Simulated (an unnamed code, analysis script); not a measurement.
# Calculated records

```json
{"subject": "1 ML Co on Ta(001), 1 substrate layer: how near to magnetism", "lattice_ang": [[3.3026, 0.0, 0.0], [0.0, 3.3026, 0.0], [0.0, 0.0, 15.315]], "atoms": [["Ta", 0.0, 0.0, 0.4571], ["Co", 0.5, 0.5, 0.5429]], "method": "PBE, PAW set soft_2; collinear runs at fixed total moment and in a field on the spins (and 4 further levels or steps)", "program": "unnamed code and analysis script 1", "settings_of_one_run": "cutoff 420 eV, 6×6×1 k-mesh, Fermi-Dirac occupations, smearing width 0.1 eV", "cost": "17 runs, 2.3 min in all on 1 thread of Arm Neoverse V2, shared host (the runs of this entry)", "notes": "The program’s warnings: stability check not made. The mesh is coarse for a state with partly filled levels, so small values and close rankings are not settled. The cell was taken as built, with atoms unrelaxed.", "results": {"state_of_the_free_run": "ferromagnetic", "net_moment_of_the_free_run": "1.97 μB", "energy_of_the_free_run_from_the_state_without_spin": "-129 meV a cell", "lowest_of_the_fixed_moments_tried": "M = 1.991 μB, -129 meV", "dm_db_between_0_and_500_t": "0.243 μB a cell per 1000 T"}}
```

[Logs and program files are shortened in this print: banners, set-up blocks, solver, clock and traceback lines can be left out without a mark of their own.]

[Logs are printed without paths, hosts, clocks, repeated set-up lines and the standing remarks that a program may print on its own settings, such as how far it seeks lower states.]

[Hosts, paths, dates, database ids (printed as entryN), source tags and the programs' standing remarks are cut or masked in the printed files.]
